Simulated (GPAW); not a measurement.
**CrSe2 (2H monolayer): sheet polarisability**

What do local fields do to the response of CrSe2 (2H monolayer)?

Method: PBE and many-body steps on it, plane waves, in GPAW 26.7.0.

This is a report of a sequence of runs, with most program output left out.

**1. The starting structure**

The cell holds 3 atoms: 1 Cr and 2 Se. Cell: a = 3.210 Å, b = 3.210 Å, c = 14.300 Å, α = 90.0°, β = 90.0°, γ = 120.0°. Vacuum lies along c.

Structure file:

```
Cr Se
1.0
     3.21027    0.00000    0.00000
    -1.60514    2.78018    0.00000
     0.00000    0.00000   14.30000
Cr Se
1 2
Direct
  0.33333 0.66667 0.50000
  0.66667 0.33333 0.60999
  0.66667 0.33333 0.39001
```

The structure was relaxed with PBE. The runs that relaxed it are not among those shown.

**2. Empty states on the mesh, 24×24×1 mesh, 169 bands**

This step: GPAW 26.7.0; DFT, PBE, plane waves, PAW.

The sums over transitions need many empty states on a uniform mesh; this step solves for them.

run.py reads:

```python
import json
import numpy as np
from gpaw.mpi import world
from gpaw import GPAW

calc = GPAW('gs.gpw').fixed_density(kpts={'size': (24, 24, 1), 'gamma': True},
    nbands=197,
    convergence={'bands': 169},
    txt='nscf.txt')
calc.write('full.gpw', mode='all')
res = {}
kpts = calc.get_ibz_k_points()
res['kpts'] = kpts
res['eigenvalues'] = [calc.get_eigenvalues(kpt=k) for k in range(len(kpts))]
res['n_electrons'] = calc.get_number_of_electrons()

if world.rank == 0:
    with open('result.json', 'w') as f:
        json.dump(res, f, default=lambda x: x.tolist())
```

The run is started by

```
$ mpirun -n 4 gpaw python run.py
```

Elapsed: 4.1 min, on 4 MPI ranks of Arm Neoverse V1, shared host; peak memory 1.4 GiB; 16 min of CPU time.

Numbers from this step:

| Property | Result |
| --- | --- |
| gap | 0.7412 eV |
| k of the valence top | 0.3333, 0.3333, 0 |
| k of the conduction bottom | 0.3333, 0.3333, 0 |
| least direct gap | 0.7412 eV |
| k points computed | 61 |
| lowest point of the top converged band, above the valence top | 62.1579 eV |

On this mesh the gap is 0.741 eV.

**3. RPA response**

The response function is computed on a frequency grid, with local fields up to the given cutoff.

This step: linear response, RPA, on PBE, plane waves, PAW.

run.py reads:

```python
import json
import numpy as np
from gpaw.mpi import world
from gpaw.response.df import DielectricFunction

df = DielectricFunction('full.gpw',
    ecut=50,
    nbands=169,
    eta=0.2,
    frequencies={'type': 'nonlinear', 'domega0': 0.05, 'omega2': 10.0},
    intraband=False,
    truncation='2D',
    txt='df.txt')
res = {'optical': {}, 'eels': []}
for d in 'x':
    y0, y = df.get_polarizability(direction=d, xc='RPA', filename=None)
    res['optical'][d] = [y0.real, y0.imag, y.real, y.imag]
res['w'] = df.get_frequencies()
for q_c in [[0.0416666667, 0, 0], [0.25, 0, 0], [0.5, 0, 0], [0.75, 0, 0], [1.25, 0, 0]]:
    res['eels'].append(df.get_eels_spectrum(q_c=q_c, xc='RPA', filename=None))

if world.rank == 0:
    with open('result.json', 'w') as f:
        json.dump(res, f, default=lambda x: x.tolist())
```

The run is started by

```
$ mpirun -n 4 gpaw python run.py
```

Wall time 2.4 min (4 MPI ranks); peak memory 1.8 GiB; 9.7 min of CPU time.

This step gave:

| Quantity | Value |
| --- | --- |
| static polarisability of the sheet (Å) | 10.20 |
| the same without local fields | 10.90 |

The static value is 10.20.

RPA, broadening 0.2 eV. The Im polarisability of the sheet by photon energy; read off at these points:

```tsv
photon energy (eV)	xx, no local fields (Å)	xx, local fields (Å)
0.0	0	0
1.0	4.76	4.27
1.8	8.17	7.98
2.0	7.58	7.60
2.8	10.7	10.5
3.0	10.4	10.1
4.0	6.12	5.76
5.0	4.84	4.86
6.0	1.40	1.38
7.0	0.812	0.784
8.0	1.43	1.26
9.0	2.48	1.95
10.0	3.18	2.59
10.6	4.20	2.10
11.0	3.34	2.10
12.0	2.83	2.17
13.0	1.92	1.92
14.0	1.60	1.82
15.0	1.17	1.46
16.0	0.767	0.978
17.0	0.475	0.785
18.0	0.292	0.568
19.0	0.259	0.381
20.0	0.204	0.328
21.0	0.159	0.281
22.0	0.144	0.211
23.0	0.136	0.202
24.0	0.118	0.170
25.0	0.0892	0.134
26.0	0.0683	0.104
27.0	0.0592	0.0884
28.0	0.0530	0.0767
29.0	0.0466	0.0667
30.0	0.0440	0.0651
31.0	0.0405	0.0590
32.0	0.0376	0.0603
33.0	0.0311	0.0439
34.0	0.0301	0.0421
35.0	0.0301	0.0443
36.0	0.0280	0.0429
37.0	0.0234	0.0354
38.0	0.0223	0.0330
39.0	0.0201	0.0297
```

**4. RPA response, local-field cutoff (24×24×1 mesh, 169 bands, screening to 5 eV, broadening 0.2 eV)**

run.py: that of step 3 with these lines changed.

```diff
@@ -6,3 +6,3 @@
 df = DielectricFunction('full.gpw',
-    ecut=50,
+    ecut=5,
     nbands=169,
@@ -18,3 +18,3 @@
 res['w'] = df.get_frequencies()
-for q_c in [[0.0416666667, 0, 0], [0.25, 0, 0], [0.5, 0, 0], [0.75, 0, 0], [1.25, 0, 0]]:
+for q_c in [[0.5, 0, 0]]:
     res['eels'].append(df.get_eels_spectrum(q_c=q_c, xc='RPA', filename=None))
```

The run is started by

```
$ mpirun -n 4 gpaw python run.py
```

Run time: 30 s. Hardware: 4 MPI ranks; peak memory 1.3 GiB; 2 min of CPU time.

This step gave:

```yaml
static_polarisability_of_the_sheet_a: 10.90
the_same_without_local_fields: 10.90
```

The static value is 10.90.

RPA, broadening 0.2 eV. Im polarisability of the sheet against photon energy; read off at these points:

```tsv
photon energy (eV)	xx, no local fields (Å)	xx, local fields (Å)
0.0	0	0
1.0	4.76	4.76
1.8	8.17	8.17
2.0	7.58	7.58
2.8	10.7	10.7
3.0	10.4	10.4
4.0	6.12	6.12
5.0	4.84	4.84
6.0	1.40	1.40
7.0	0.812	0.812
8.0	1.43	1.43
9.0	2.48	2.48
10.0	3.18	3.18
10.6	4.20	4.20
11.0	3.34	3.34
12.0	2.83	2.83
13.0	1.92	1.92
14.0	1.60	1.60
15.0	1.17	1.17
16.0	0.767	0.767
17.0	0.475	0.475
18.0	0.292	0.292
19.0	0.259	0.259
20.0	0.204	0.204
21.0	0.159	0.159
22.0	0.144	0.144
23.0	0.136	0.136
24.0	0.118	0.118
25.0	0.0892	0.0892
26.0	0.0683	0.0683
27.0	0.0592	0.0592
28.0	0.0530	0.0530
29.0	0.0466	0.0466
30.0	0.0440	0.0440
31.0	0.0405	0.0405
32.0	0.0376	0.0376
33.0	0.0311	0.0311
34.0	0.0301	0.0301
35.0	0.0301	0.0301
36.0	0.0280	0.0280
37.0	0.0234	0.0234
38.0	0.0223	0.0223
39.0	0.0201	0.0201
```

**5. RPA response, fewer bands (24×24×1 mesh, 11 bands, screening to 50 eV, broadening 0.2 eV)**

run.py: that of step 4 with these lines changed.

```diff
@@ -6,4 +6,4 @@
 df = DielectricFunction('full.gpw',
-    ecut=5,
-    nbands=169,
+    ecut=50,
+    nbands=11,
     eta=0.2,
@@ -18,3 +18,3 @@
 res['w'] = df.get_frequencies()
-for q_c in [[0.5, 0, 0]]:
+for q_c in []:
     res['eels'].append(df.get_eels_spectrum(q_c=q_c, xc='RPA', filename=None))
```

The run is started by

```
$ mpirun -n 4 gpaw python run.py
```

It took 4.5 s on 4 MPI ranks; peak memory 1.2 GiB; 18 s of CPU time.

This step gave:

- static polarisability of the sheet (Å): 7.140
- the same without local fields: 7.563

**6. RPA response, scissors (24×24×1 mesh, 169 bands, screening to 50 eV, broadening 0.2 eV)**

run.py: that of step 5 with these lines changed.

```diff
@@ -7,3 +7,3 @@
     ecut=50,
-    nbands=11,
+    nbands=169,
     eta=0.2,
@@ -12,2 +12,3 @@
     truncation='2D',
+    eshift=0.5,
     txt='df.txt')
```

The run is started by

```
$ mpirun -n 4 gpaw python run.py
```

Run time: 17 s. Hardware: 4 MPI ranks; peak memory 1.7 GiB; 69 s of CPU time.

Numbers from this step:

| Property | Result |
| --- | --- |
| static polarisability of the sheet (Å) | 8.391 |
| the same without local fields | 8.899 |

The static value is 8.39.

**7. RPA response, unknown integration mode (24×24×1 mesh, 169 bands, screening to 30 eV, broadening 0.2 eV)**

run.py: that of step 6 with these lines changed.

```diff
@@ -6,3 +6,3 @@
 df = DielectricFunction('full.gpw',
-    ecut=50,
+    ecut=30,
     nbands=169,
@@ -12,3 +12,3 @@
     truncation='2D',
-    eshift=0.5,
+    integrationmode='gaussian',
     txt='df.txt')
```

The run is started by

```
$ mpirun -n 4 gpaw python run.py
```

The job ended after 12 s (4 MPI ranks; peak memory 0.65 GiB).

The run stopped with an error after 12 s.

The program's words: ValueError: Integration mode "gaussian" not implemented.

The fault put into this input: unknown integration mode.

**8. The runs together**

Times are wall times on 4 MPI ranks of Arm Neoverse V1, shared host, good to a factor of about two.

The polarisability of a sheet is α = (ε − 1) L / 4π, with L the height of the cell, and does not depend on L.

```tsv
run	static polarisability (Å)	without local fields	time
RPA response	10.20	10.90	2.4 min
RPA response, local-field cutoff (24×24×1 mesh, 169 bands, screening to 5 eV, broadening 0.2 eV)	10.90	10.90	30 s
RPA response, fewer bands (24×24×1 mesh, 11 bands, screening to 50 eV, broadening 0.2 eV)	7.14	7.56	4.5 s
RPA response, scissors (24×24×1 mesh, 169 bands, screening to 50 eV, broadening 0.2 eV)	8.39	8.90	17 s
```

**9. Summary of results**

| Item | Value |
| --- | --- |
| RPA response | static polarisability (Å) 10.20 |
| RPA response, local-field cutoff (24×24×1 mesh, 169 bands, screening to 5 eV, broadening 0.2 eV) | static polarisability (Å) 10.90 |
| RPA response, fewer bands (24×24×1 mesh, 11 bands, screening to 50 eV, broadening 0.2 eV) | static polarisability (Å) 7.14 |
| RPA response, scissors (24×24×1 mesh, 169 bands, screening to 50 eV, broadening 0.2 eV) | static polarisability (Å) 8.39 |

**Reading.** In the optical limit the electronic static polarisability (Å) is 10.20, against 10.90 without local fields. RPA response, local-field cutoff (24×24×1 mesh, 169 bands, screening to 5 eV, broadening 0.2 eV): static polarisability (Å) = 10.90. RPA response, fewer bands (24×24×1 mesh, 11 bands, screening to 50 eV, broadening 0.2 eV): static polarisability (Å) = 7.14. RPA response, scissors (24×24×1 mesh, 169 bands, screening to 50 eV, broadening 0.2 eV): static polarisability (Å) = 8.39. ε(0) converges slowly with a Γ-centred mesh, and this one is not shown settled. Unless a shift is named, the levels are those of the density functional, and only a kernel with a long-range part can bind an exciton.

[Paths, hosts, dates, memory and timing lines, banners, echoed tables and standing remarks are left out of the program output.]

[Logs are printed without paths, hosts, clocks, repeated set-up lines and the standing remarks that a program may print on its own settings, such as how far it seeks lower states.]

[Runs of the session that timed out or met a known fault of the program may be left out.]

[Hosts, paths, dates, database ids (printed as entryN), source tags and the programs' standing remarks are cut or masked in the printed files.]
